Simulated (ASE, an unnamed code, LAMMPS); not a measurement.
# How settings change the result for Σ13 (111) twist boundary in Si (156 atoms), part 3 of 3

Aim: see how far forces, energy and pressure of Σ13 (111) twist boundary in Si (156 atoms) move when the settings change, and what each change costs. A setting counts as converged where the r.m.s. difference of forces stays under 1 % of the r.m.s. force.

unnamed code; Kohn-Sham DFT, PBE, PAW (set soft_2), plane waves.

The cell: 156 Si. The host structure and its lattice constant were typed by rule, without a check against the phase diagram. Only the Γ point is sampled, in a cell whose shortest periodic width is 12 Å.

So far. Step 8 (A changed input): The fault in the input: a zero in the k-mesh (kpoints.mp_grid.grid = [0, 1, 1]). The fix is to set kpoints.mp_grid.grid back to [1, 1, 1]. Step 9 (Other settings): Forces differ from the reference by 14 meV/Å r.m.s., 8.6 % of their size.

## 11. The reference in detail (continued)

Valence density in the ca plane at fractional y = 0.113, with atoms of Si within 0.2 Å of it. It is the smooth field of the valence electrons, not physical close to the nuclei.

Values in e/Å³, 13 rows by 16 columns, each cell a mean:
```
0.04 0.05 0.04 0.20 0.26 0.47 0.24 0.19 0.10 0.33 0.38 0.33 0.28 0.06 0.05 0.06
0.15 0.16 0.06 0.15 0.27 0.25 0.40 0.30 0.24 0.46 0.18 0.11 0.12 0.05 0.19 0.25
0.43 0.38 0.13 0.06 0.08 0.05 0.29 0.37 0.43 0.30 0.13 0.05 0.06 0.04 0.26 0.30
0.18 0.26 0.09 0.10 0.20 0.12 0.35 0.34 0.16 0.28 0.14 0.17 0.31 0.13 0.26 0.24
0.08 0.18 0.12 0.21 0.43 0.18 0.27 0.18 0.09 0.19 0.10 0.17 0.35 0.18 0.32 0.23
0.34 0.36 0.14 0.09 0.12 0.06 0.27 0.32 0.35 0.35 0.12 0.06 0.09 0.06 0.31 0.38
0.36 0.34 0.13 0.05 0.06 0.04 0.24 0.28 0.31 0.29 0.10 0.10 0.18 0.12 0.36 0.36
0.13 0.43 0.30 0.26 0.24 0.05 0.10 0.12 0.05 0.06 0.03 0.18 0.24 0.45 0.28 0.22
0.11 0.33 0.37 0.33 0.28 0.05 0.05 0.05 0.07 0.14 0.08 0.26 0.36 0.28 0.27 0.16
0.10 0.22 0.11 0.19 0.27 0.12 0.26 0.21 0.19 0.39 0.27 0.35 0.26 0.06 0.09 0.07
0.09 0.15 0.08 0.24 0.34 0.19 0.37 0.23 0.12 0.23 0.15 0.34 0.36 0.14 0.23 0.14
0.17 0.36 0.27 0.38 0.30 0.07 0.10 0.07 0.09 0.14 0.06 0.16 0.28 0.18 0.39 0.27
0.13 0.29 0.16 0.31 0.32 0.12 0.19 0.11 0.12 0.35 0.26 0.29 0.29 0.07 0.10 0.10
```
Columns run along c (18.6 Å), rows up along a (13.8 Å). Atoms in or near the plane, at fractional coordinates: Si at (0.27, 0.94), Si at (0.40, 0.94), Si at (0.45, 0.53), Si at (0.07, 0.53), Si at (0.77, 0.40), Si at (0.90, 0.40), Si at (0.95, 0.82), Si at (0.57, 0.82).

Forces differ by site in this geometry: Si atoms with 3 neighbours bear 0.63 eV/Å on average, against 0.20 eV/Å for those with 4. Löwdin charges run from +0.02 to +0.06 e, about a mean that is the spilled charge alone. Within 0.4 eV of the Fermi level the largest share is Si p (79 % of the projected weight).

## 12. Distances and neighbours

These statistics describe the geometry on which the runs were made.

Density 2.36 g/cm³, 19.76 Å³ an atom.

Pair distribution function in bins of 0.2 Å:

```csv
r (Å),total
2.30,4.64
2.50,0.90
2.70,0.16
2.90,0.14
3.10,0.06
3.30,0.11
3.50,0.20
3.70,2.07
3.90,3.51
4.10,0.72
4.30,0.67
4.50,2.51
4.70,0.94
4.90,0.13
5.10,0.32
5.30,0.77
5.50,0.56
5.70,0.46
5.90,1.84
6.10,0.70
6.30,0.64
6.50,0.89
6.70,2.27
6.90,1.08
7.10,1.25
7.30,0.55
7.50,0.63
7.70,1.17
```

Bonds by pair of elements; cutoffs follow the first minimum of g(r), held within bounds set by covalent radii, and pairs that aren't listed don't count as bonded:

```csv
pair A-B,cutoff (Å),bonds,mean length (Å),spread (Å),shortest (Å),B about A,A about B
Si-Si,2.68,306,2.36,0.046,2.31,3.92,3.92
```

How many atoms have how many bonded neighbours:

```csv
element,mean,3,4
Si,3.92,12,144
```

Bond angles, per cent of each kind in bins of 5°:

```csv
angle (°),Si-Si-Si
85–90,1.3
90–95,1.3
95–100,2.7
100–105,8.0
105–110,44.0
110–115,36.0
115–120,2.7
120–125,2.7
125–130,0.0
130–135,0.0
135–140,1.3
```

Bond angles (no mean is given where the spread exceeds 20°):

```csv
angle,count,mean (°),spread (°)
Si-Si-Si,900,109,6.1
```

Bond length by coordination (bonds to H left out):

```csv
element,coordination,atoms,mean bond length (Å)
Si,3,12,2.37
Si,4,144,2.36
```

Rings of the network by King's shortest-path rule, up to 12 atoms, one path for each pair of neighbours; H, halogens, alkali and alkaline-earth atoms are left out, and the last column divides by all other atoms, bonded or not:

```csv
ring size (atoms),rings,per network atom
6,268,1.72
8,23,0.147
```

With the cutoffs above, 92 % of Si atoms have 4 bonded neighbours. The Si-Si-Si angle averages 109° with a spread of 6°. Rings of 6 atoms are the most common (92 % of those counted); sizes run from 6 to 8.

The surroundings of Si41, which has 3 bonded neighbours where the commonest count for Si is 4, nearest first, numbered as they follow in the input and with coordinates relative to it.

```csv
atom,x,y,z,distance (Å),bonds,Löwdin charge (e),Fx,Fy,Fz (eV/Å)
Si41,0.00,0.00,0.00,0.00,3,0.03,0.468,0.419,-0.026
Si72,-0.49,-2.09,-0.93,2.33,4,0.06,-0.054,0.126,-0.025
Si70,-1.44,1.62,-0.88,2.34,4,0.05,0.051,-0.129,-0.139
Si50,2.29,0.65,-0.51,2.43,4,0.05,-0.105,0.386,0.274
Si105,0.18,-0.56,2.69,2.76,4,0.05,-0.282,0.284,-0.274
Si98,-2.13,0.14,2.10,2.99,4,0.03,0.129,-0.105,0.189
Si82,1.89,1.09,2.18,3.08,3,0.03,-0.597,-0.196,0.026
Si59,-3.43,0.89,0.08,3.55,4,0.03,-0.156,0.059,-0.189
```

The column of bonds counts only the pairs Si-Si within 2.68 Å; other neighbours, such as metal atoms beside each other in a compound, aren't counted, and periodic images can show an atom twice.

## 13. Summary of results

```json
{
  "free energy per atom": "-635.6707 eV/atom",
  "density": "2.36 g/cm³",
  "pressure": "1.113 GPa",
  "r.m.s. force component": "0.1595 eV/Å",
  "wall time of the 6 DFT runs": "2.8 min"
}
```

What this shows: Tightening the reference moves its forces by 0.034 % with a cutoff of 600 eV, within the tolerance. No finished run tests a denser k-mesh on its own, so convergence there is open, and in a cell without a clear gap sampling can be the largest error. Of the other numerical variants, cutoff 350 eV (0.45 %) stays within 1 % of the reference. Dispersion D4 (13 %) is in doubt, since the dispersion model switches parameters near this geometry. The change to own harder PAW set (460 eV) moves the forces by 0.96 meV/Å r.m.s. (0.60 %). Left aside here: dispersion D4 (21 meV/Å).

Levels near the Fermi energy are neither full nor empty under the smearing, so no gap is quoted. Forces differ by site in this geometry: Si atoms with 3 neighbours bear 0.63 eV/Å on average, against 0.20 eV/Å for those with 4. With the cutoffs above, 92 % of Si atoms have 4 bonded neighbours.

What to keep in mind: The geometry was minimised with a classical potential after classical dynamics and isn't relaxed at this level: its force components are 0.16 eV/Å r.m.s. The stress is far from hydrostatic: its diagonal is 0.1, 0.1, 3.1 GPa, compression counted positive. Charged cells carry a uniform neutralising background, with no correction for images.

Wall times in the study that this comes from, which may hold more runs than are used here (Si, 156 atoms), on shared hosts:

| program | run | level | charge | k-mesh | cutoff | hardware | wall time |
| --- | --- | --- | --- | --- | --- | --- | --- |
| ASE | building the cell | – | 0 | – | – | 1 thread of Intel Xeon at 2.80GHz (Skylake/Cascade Lake) | 2.5 s |
| unnamed code | SCF and DOS | PBE | 0 | 1×1×1 | 420 eV | 8 threads of AMD EPYC 7R43 (Zen 3) | 27 s |
| unnamed code | SCF and DOS | PBE+D4 | 0 | 1×1×1 | 420 eV | 8 threads of AMD EPYC 7R43 (Zen 3) | 25 s |
| unnamed code | SCF and DOS | PBE | 0 | 1×1×1 | 350 eV | 8 threads of AMD EPYC 7R43 (Zen 3) | 20 s |
| unnamed code | SCF and DOS | PBE | 0 | 1×1×1 | 460 eV | 8 threads of AMD EPYC 7R43 (Zen 3) | 29 s |
| unnamed code | SCF and DOS | PBE | 0 | 1×1×1 | 600 eV | 8 threads of AMD EPYC 7R43 (Zen 3) | 38 s |
| unnamed code | SCF and DOS | PBE | +1 | 1×1×1 | 420 eV | 8 threads of AMD EPYC 7R43 (Zen 3) | 29 s |

[Logs are printed without paths, hosts, clocks, repeated set-up lines and the standing remarks that a program may print on its own settings, such as how far it seeks lower states.]

[Hosts, paths, dates, database ids (printed as entryN), source tags and the programs' standing remarks are cut or masked in the printed files.]
